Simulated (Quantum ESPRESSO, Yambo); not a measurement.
# Excitons of SnGeH2 (chair-type functionalised monolayer): kernels and approximations, part 2 of 4

Aim: follow the lowest exciton of SnGeH2 (chair-type functionalised monolayer) as the mesh is refined.

Quantum ESPRESSO 7.5 and Yambo 5.3.0; PBE and many-body steps on it, plane waves. Known limits of the many-body steps: not at the basis limit; no spin-orbit coupling; bindings not settled in the k mesh.

So far. Step 4 (Screening and self-energy, 6×6×1 mesh, 103 bands …): The gap on the mesh goes from 0.61 eV to 1.40 eV, a correction of +0.79 eV. Step 5 (Excitons): The lowest state lies at 0.894 eV, 0.507 eV under the direct gap.

## Step 6: Levels from G0W0

This step: Bethe-Salpeter equation on PBE with G0W0 levels, plane waves, norm-conserving pseudopotentials.

Input file bse3.in:

```
optics
bss
bse
em1s
dipoles
rim_cut
rim_w
RandQpts= 3000000
RandGvec= 100 RL
CUTGeo= "slab z"
RandGvecW= 9 RL
Chimod= "HARTREE"
BSKmod= "SEX"
BSEmod= "resonant"
BSSmod= "d"
BSENGexx= 30 Ry
BSENGBlk= 5.5 Ry
% BSEQptR
 1 | 1 |
%
% BSEBands
 21 | 24 |
%
% BEnRange
 0 | 5 | eV
%
% BDmRange
 0.1 | 0.1 | eV
%
BEnSteps= 101
% BLongDir
 1 | 0 | 0 |
%
% BndsRnXs
 1 | 60 |
%
NGsBlkXs= 5.5 Ry
% LongDrXs
 1 | 1 | 0 |
%
KfnQPdb= "E < ./gw1/ndb.QP"
WRbsWF
```

On the command line:

```console
$ OMP_NUM_THREADS=1 mpirun -n 4 yambo -F bse3.in -J bse3,bse2_W -C bse3 > bse3.log
```

What it wrote:

```text
 Yambo, version 5.3.0

 [02] CORE Variables Setup
 =========================

  [... cell, symmetries and grids as in the set-up ...]

  [02.05] Energies & Occupations
  ==============================

  [X] === General ===
  [X] Electronic Temperature                        :  0.000000  0.000000 [eV K]
  [X] Bosonic    Temperature                        :  0.000000  0.000000 [eV K]
  [X] Finite Temperature mode                       : no
  [X] El. density                                   :  0.16143E+24 [cm-3]
  [X] Fermi Level                                   : -2.002869 [eV]

  [X] === Gaps and Widths ===
  [X] Conduction Band Min                           :  0.608571 [eV]
  [X] Valence Band Max                              :  0.000000 [eV]
  [X] Filled Bands                                  :  23
  [X] Empty Bands                                   :   24  103
  [X] Direct Gap                                    :  0.608571 [eV]
  [X] Direct Gap localized at k                     :  1
  [X] Indirect Gap                                  :  0.608571 [eV]
  [X] Indirect Gap between kpts                     :  1  1
  [X] Last valence band width                       :  2.590794 [eV]
  [X] 1st conduction band width                     :  3.585725 [eV]

 [03] Transferred momenta grid and indexing
 ==========================================

 IBZ Q-points                                      :   7
 BZ  Q-points                                      :   36

 K/Q-points units:
 rlu = crystal or reduced units; cc = cartesian coordinates; iku = interal k-units

 Q [1]          [rlu]:  0.000000  0.000000  0.000000
 Q [2]          [rlu]:  0.57692E-17  0.16667       0.0000
 Q [3]          [rlu]:  0.11538E-16  0.33333       0.0000
[...]
[K+QP] Conduction Band Min                        :  1.400542 [eV]
  [K+QP] Valence Band Max                           : -0.300188E-4 [eV]
  [K+QP] Filled Bands                               :  23
  [K+QP] Empty Bands                                :   24  103
  [K+QP] Direct Gap                                 :  1.400572 [eV]
  [K+QP] Direct Gap localized at k                  :  1
  [K+QP] Indirect Gap                               :  1.400572 [eV]
  [K+QP] Indirect Gap between kpts                  :  1  1
  [K+QP] Last valence band width                    :  3.071647 [eV]
  [K+QP] 1st conduction band width                  :  3.265178 [eV]

  [coarse-grid] Minimum Bare Gap        [ev]:  0.608571
  [coarse-grid] Minimum Gap Correction  [ev]:  0.792001

  Eqp @ K [1]
  -163.5211 -129.3588 -110.6670 -110.6670 -110.6151  -85.1504  -85.1504  -85.1019
  -24.40357 -24.40357 -24.38699 -24.35205 -24.35205 -21.36937 -21.35770 -21.35770
   -21.2908     -21.2908     -10.6075     -6.19297     -2.77083      0.00000    -0.300188E-4   1.40054
[...]
Eqp @ K [2]
[...]
Eqp @ K [3]
[...]
Eqp @ K [4]
[...]
Eqp @ K [5]
[...]
Eqp @ K [6]
[...]
Eqp @ K [7]
[...]
8.65968   8.68102   8.81048   9.07499   9.86185   9.88094  10.12808  10.28776
   10.86044  11.09448  12.32974  12.45946  12.86715  12.95283  13.14082  14.22558

 [07] Dipoles
 ============

  [07.01] Setup: observables and procedures
  =========================================

  [WARNING] [r,Vnl^pseudo] included in position and velocity dipoles.

  [WARNING] In case H contains other non local terms, these are neglected

 [08] Static Dielectric Matrix
 =============================

    [09.01.05.03] Main kernel loop
    ==============================

    [09.01.05.04] Wave-Function Phases
    ==================================

    [BSE] WF phases found       :  76.78571 [o/o]

   [09.01.06] BSE solver(s) @q1
   ============================

   [09.01.07] Diago Solver @q1
   ===========================

 [12] Game Over & Game summary
```

This step gave:

- transitions in the window: 108
- direct gap of the transition levels: 1.401 eV
- lowest state: 0.8960 eV
- first strong exciton (over a fiftieth of the strongest listed): 0.8960 eV
- binding of the lowest state below the direct gap: 0.5045 eV

The lowest state lies at 0.896 eV, 0.505 eV under the direct gap.

## Step 7: Triplet (no exchange term)

This step: Bethe-Salpeter equation on PBE with a scissors shift, plane waves, norm-conserving pseudopotentials.

bse4.in, as its differences from bse3.in of step 6:

```diff
@@ -15,3 +15,3 @@
 BSSmod= "d"
-BSENGexx= 30 Ry
+BSENGexx= 1 RL
 BSENGBlk= 5.5 Ry
@@ -40,3 +40,5 @@
 %
-KfnQPdb= "E < ./gw1/ndb.QP"
+% KfnQP_E
+ 0.792 | 1.0 | 1.0 |
+%
 WRbsWF
```

On the command line:

```console
$ OMP_NUM_THREADS=1 mpirun -n 4 yambo -F bse4.in -J bse4,bse2_W -C bse4 > bse4.log
```

What it wrote:

```text
 Yambo, version 5.3.0

 [02] CORE Variables Setup
 =========================

  [... cell, symmetries and grids as in the set-up ...]

  [02.05] Energies & Occupations
  ==============================

  [X] === General ===
  [X] Electronic Temperature                        :  0.000000  0.000000 [eV K]
  [X] Bosonic    Temperature                        :  0.000000  0.000000 [eV K]
  [X] Finite Temperature mode                       : no
  [X] El. density                                   :  0.16143E+24 [cm-3]
  [X] Fermi Level                                   : -2.002869 [eV]

  [X] === Gaps and Widths ===
  [X] Conduction Band Min                           :  0.608571 [eV]
  [X] Valence Band Max                              :  0.000000 [eV]
  [X] Filled Bands                                  :  23
  [X] Empty Bands                                   :   24  103
  [X] Direct Gap                                    :  0.608571 [eV]
  [X] Direct Gap localized at k                     :  1
  [X] Indirect Gap                                  :  0.608571 [eV]
  [X] Indirect Gap between kpts                     :  1  1
  [X] Last valence band width                       :  2.590794 [eV]
  [X] 1st conduction band width                     :  3.585725 [eV]

 [03] Transferred momenta grid and indexing
 ==========================================

 IBZ Q-points                                      :   7
 BZ  Q-points                                      :   36

 K/Q-points units:
 rlu = crystal or reduced units; cc = cartesian coordinates; iku = interal k-units

 Q [1]          [rlu]:  0.000000  0.000000  0.000000
 Q [2]          [rlu]:  0.57692E-17  0.16667       0.0000
 Q [3]          [rlu]:  0.11538E-16  0.33333       0.0000
[...]
[K+QP] Conduction Band Min                        :  1.400571 [eV]
  [K+QP] Valence Band Max                           :  0.000000 [eV]
  [K+QP] Filled Bands                               :  23
  [K+QP] Empty Bands                                :   24  103
  [K+QP] Direct Gap                                 :  1.400571 [eV]
  [K+QP] Direct Gap localized at k                  :  1
  [K+QP] Indirect Gap                               :  1.400571 [eV]
  [K+QP] Indirect Gap between kpts                  :  1  1
  [K+QP] Last valence band width                    :  2.590794 [eV]
  [K+QP] 1st conduction band width                  :  3.585725 [eV]

  [coarse-grid] Minimum Bare Gap        [ev]:  0.608571
  [coarse-grid] Minimum Gap Correction  [ev]:  0.792000

  Eqp @ K [1]
  -163.0164 -128.8541 -110.1623 -110.1623 -110.1104  -84.6457  -84.6457  -84.5972
  -23.89888 -23.89888 -23.88229 -23.84735 -23.84735 -20.86467 -20.85300 -20.85300
   -20.7861     -20.7861     -10.1028     -5.68827     -2.26614    -0.184566E-6   0.00000      1.40057
[...]
Eqp @ K [2]
[...]
Eqp @ K [3]
[...]
Eqp @ K [4]
[...]
Eqp @ K [5]
[...]
Eqp @ K [6]
[...]
Eqp @ K [7]
[...]
8.98026   9.00160   9.13105   9.39556  10.18243  10.20152  10.44865  10.60834
   11.18101  11.41506  12.65032  12.78004  13.18772  13.27340  13.46139  14.54616

 [07] Dipoles
 ============

  [07.01] Setup: observables and procedures
  =========================================

  [WARNING] [r,Vnl^pseudo] included in position and velocity dipoles.

  [WARNING] In case H contains other non local terms, these are neglected

 [08] Static Dielectric Matrix
 =============================

    [09.01.05.03] Main kernel loop
    ==============================

    [09.01.05.04] Wave-Function Phases
    ==================================

    [BSE] WF phases found       :  76.78571 [o/o]

   [09.01.06] BSE solver(s) @q1
   ============================

   [09.01.07] Diago Solver @q1
   ===========================

 [12] Game Over & Game summary
```

The lowest triplet lies at 0.862 eV; without spin-orbit coupling triplets are dark, so no spectrum is read.

## Step 8: Beyond Tamm-Dancoff

bse5.in, as its differences from bse4.in of step 7:

```diff
@@ -13,5 +13,5 @@
 BSKmod= "SEX"
-BSEmod= "resonant"
+BSEmod= "coupling"
 BSSmod= "d"
-BSENGexx= 1 RL
+BSENGexx= 30 Ry
 BSENGBlk= 5.5 Ry
```

On the command line:

```console
$ OMP_NUM_THREADS=1 mpirun -n 4 yambo -F bse5.in -J bse5,bse2_W -C bse5 > bse5.log
```

What it wrote:

```text
 Yambo, version 5.3.0

 [02] CORE Variables Setup
 =========================

  [... cell, symmetries and grids as in the set-up ...]

  [02.05] Energies & Occupations
  ==============================

  [X] === General ===
  [X] Electronic Temperature                        :  0.000000  0.000000 [eV K]
  [X] Bosonic    Temperature                        :  0.000000  0.000000 [eV K]
  [X] Finite Temperature mode                       : no
  [X] El. density                                   :  0.16143E+24 [cm-3]
[...]
=========================================

  [WARNING] [r,Vnl^pseudo] included in position and velocity dipoles.

  [WARNING] In case H contains other non local terms, these are neglected

 [08] Static Dielectric Matrix
 =============================

    [09.01.05.03] Main kernel loop
    ==============================

    [09.01.05.04] Wave-Function Phases
    ==================================

    [BSE] WF phases found       :  76.78571 [o/o]

   [09.01.06] BSE solver(s) @q1
   ============================

   [09.01.07] Diago Solver @q1
   ===========================

   [WARNING] Parallel non-herm diag not yet implemented. Switching to LK

 [12] Game Over & Game summary
```

This step gave:

- transitions in the window: 108
- direct gap of the transition levels: 1.401 eV
- lowest state: 0.8940 eV
- first strong exciton (over a fiftieth of the strongest listed): 0.8940 eV
- binding of the lowest state below the direct gap: 0.5066 eV

The lowest state lies at 0.894 eV, 0.507 eV under the direct gap.

## Step 9: Finite momentum (q 2)

Input file bse6.in:

```
optics
bss
bse
em1s
dipoles
rim_cut
rim_w
RandQpts= 3000000
RandGvec= 100 RL
CUTGeo= "slab z"
RandGvecW= 9 RL
Chimod= "HARTREE"
BSKmod= "SEX"
BSEmod= "resonant"
BSSmod= "d"
BSENGexx= 30 Ry
BSENGBlk= 5.5 Ry
% BSEQptR
 2 | 2 |
%
% BSEBands
 22 | 24 |
%
% BEnRange
 0 | 4 | eV
%
% BDmRange
 0.1 | 0.1 | eV
%
BEnSteps= 81
% BLongDir
 1 | 0 | 0 |
%
% BndsRnXs
 1 | 60 |
%
NGsBlkXs= 5.5 Ry
% LongDrXs
 1 | 1 | 0 |
%
% KfnQP_E
 0.792 | 1.0 | 1.0 |
%
WRbsWF
```

On the command line:

```console
$ OMP_NUM_THREADS=1 mpirun -n 4 yambo -F bse6.in -J bse6,bse2_W -C bse6 > bse6.log
```

What it wrote:

```text
 Yambo, version 5.3.0

 [02] CORE Variables Setup
 =========================

  [... cell, symmetries and grids as in the set-up ...]

  [02.05] Energies & Occupations
  ==============================

  [X] === General ===
  [X] Electronic Temperature                        :  0.000000  0.000000 [eV K]
  [X] Bosonic    Temperature                        :  0.000000  0.000000 [eV K]
  [X] Finite Temperature mode                       : no
  [X] El. density                                   :  0.16143E+24 [cm-3]
[...]
[07] Dipoles
 ============

  [07.01] Setup: observables and procedures
  =========================================

  [WARNING] [r,Vnl^pseudo] included in position and velocity dipoles.

  [WARNING] In case H contains other non local terms, these are neglected

 [08] Static Dielectric Matrix
 =============================

    [09.01.05.03] Main kernel loop
    ==============================

    [09.01.05.04] Wave-Function Phases
    ==================================

    [BSE] WF phases found       :  74.60317 [o/o]

   [09.01.06] BSE solver(s) @q2
   ============================

   [09.01.07] Diago Solver @q2
   ===========================

 [12] Game Over & Game summary
```

Numbers from this step:

| Property | Result |
| --- | --- |
| transitions in the window | 72 |
| lowest state | 1.334 eV |
| first strong exciton (over a fiftieth of the strongest listed) | 2.366 eV |

The lowest state lies at 1.334 eV.

## Step 10: Finite momentum (q 3)

bse7.in, as its differences from bse6.in of step 9:

```diff
@@ -18,3 +18,3 @@
 % BSEQptR
- 2 | 2 |
+ 3 | 3 |
 %
```

On the command line:

```console
$ OMP_NUM_THREADS=1 mpirun -n 4 yambo -F bse7.in -J bse7,bse2_W -C bse7 > bse7.log
```

What it wrote:

```text
 Yambo, version 5.3.0

 [02] CORE Variables Setup
 =========================

  [... cell, symmetries and grids as in the set-up ...]

  [02.05] Energies & Occupations
  ==============================

  [X] === General ===
  [X] Electronic Temperature                        :  0.000000  0.000000 [eV K]
  [X] Bosonic    Temperature                        :  0.000000  0.000000 [eV K]
  [X] Finite Temperature mode                       : no
  [X] El. density                                   :  0.16143E+24 [cm-3]
[...]
[07] Dipoles
 ============

  [07.01] Setup: observables and procedures
  =========================================

  [WARNING] [r,Vnl^pseudo] included in position and velocity dipoles.

  [WARNING] In case H contains other non local terms, these are neglected

 [08] Static Dielectric Matrix
 =============================

    [09.01.05.03] Main kernel loop
    ==============================

    [09.01.05.04] Wave-Function Phases
    ==================================

    [BSE] WF phases found       :  74.60317 [o/o]

   [09.01.06] BSE solver(s) @q3
   ============================

   [09.01.07] Diago Solver @q3
   ===========================

 [12] Game Over & Game summary
```

This step gave:

- transitions in the window: 72
- lowest state: 1.948 eV
- first strong exciton (over a fiftieth of the strongest listed): 3.271 eV

The lowest state lies at 1.948 eV.

Sheet polarisability (bohr); longitudinal response along q; broadening 0.1 eV; transition window only; momentum transfer q number 3. Limits: finite bands, cutoff and mesh; no spin-orbit coupling; exciton not shown settled in the k mesh. The Im polarisability of the sheet by photon energy; read off at these points:

```csv
photon energy (eV),BSE,no electron-hole interaction
0.00,0.00458,0.00513
0.15,0.00481,0.00541
0.30,0.00508,0.00572
0.40,0.00526,0.00594
0.55,0.00556,0.00629
0.70,0.00589,0.00667
0.85,0.00626,0.00710
0.95,0.00652,0.00741
1.10,0.00695,0.00791
1.25,0.00744,0.00846
1.40,0.00798,0.00909
1.50,0.00839,0.00954
1.65,0.00907,0.0103
1.80,0.00988,0.0112
1.95,0.0109,0.0122
2.05,0.0118,0.0129
2.20,0.0137,0.0142
2.35,0.0146,0.0157
2.50,0.0166,0.0177
2.60,0.0185,0.0196
2.75,0.0229,0.0220
2.90,0.0309,0.0249
3.05,0.0522,0.0295
3.15,0.0956,0.0338
3.30,0.240,0.0440
3.45,0.102,0.0658
3.60,0.0724,0.138
3.70,0.084,0.293
3.85,0.102,0.241
4.00,0.168,0.159
```

## Step 11: RPA with local fields (no direct term)

Input file bse8.in:

```
optics
bss
bse
em1s
dipoles
rim_cut
rim_w
RandQpts= 3000000
RandGvec= 100 RL
CUTGeo= "slab z"
RandGvecW= 9 RL
Chimod= "HARTREE"
BSKmod= "HARTREE"
BSEmod= "resonant"
BSSmod= "h"
BSENGexx= 30 Ry
BSENGBlk= 5.5 Ry
% BSEQptR
 1 | 1 |
%
% BSEBands
 21 | 28 |
%
% BEnRange
 0 | 6 | eV
%
% BDmRange
 0.1 | 0.1 | eV
%
BEnSteps= 121
% BLongDir
 1 | 0 | 0 |
%
% BndsRnXs
 1 | 60 |
%
NGsBlkXs= 5.5 Ry
% LongDrXs
 1 | 1 | 0 |
%
% KfnQP_E
 0.792 | 1.0 | 1.0 |
%
BSHayTrs= -0.02
```

On the command line:

```console
$ OMP_NUM_THREADS=1 mpirun -n 4 yambo -F bse8.in -J bse8,bse2_W -C bse8 > bse8.log
```

What it wrote:

```text
 Yambo, version 5.3.0

 [02] CORE Variables Setup
 =========================

  [... cell, symmetries and grids as in the set-up ...]

  [02.05] Energies & Occupations
  ==============================

  [X] === General ===
  [X] Electronic Temperature                        :  0.000000  0.000000 [eV K]
  [X] Bosonic    Temperature                        :  0.000000  0.000000 [eV K]
  [X] Finite Temperature mode                       : no
  [X] El. density                                   :  0.16143E+24 [cm-3]
[...]
q_min[ 1 ]:  0.16667      0.57511E-12   0.0000     [rlu]
     0.166667  0.083333  0.000000 [iku]
    q_min[ 2 ]:  0.57692E-17  0.16667       0.0000     [rlu]
     0.87488E-11  0.16667       0.0000     [iku]
    G-vectors :   9

    [09.01.05.02] Main kernel loop
    ==============================

   [09.01.06] BSE solver(s) @q1
   ============================

   [09.01.07] Haydock Solver in the optics basis @q1 using the hermitian scheme
   ============================================================================

   Accuracy (requested)      : -0.020000 [o/o]
   Accuracy (reached)        :  0.011655 [o/o]
   Iterations                :  31

 [12] Game Over & Game summary
```

Numbers from this step:

```
transitions in the window           : 540
direct gap of the transition levels : 1.401 eV
```

(Part 2 of 4 ends here.)

[Paths, hosts, dates, memory and timing lines, banners, echoed tables and standing remarks are left out of the program output.]

[Logs are printed without paths, hosts, clocks, repeated set-up lines and the standing remarks that a program may print on its own settings, such as how far it seeks lower states.]

[Runs of the session that timed out or met a known fault of the program may be left out.]

[Hosts, paths, dates, database ids (printed as entryN), source tags and the programs' standing remarks are cut or masked in the printed files.]
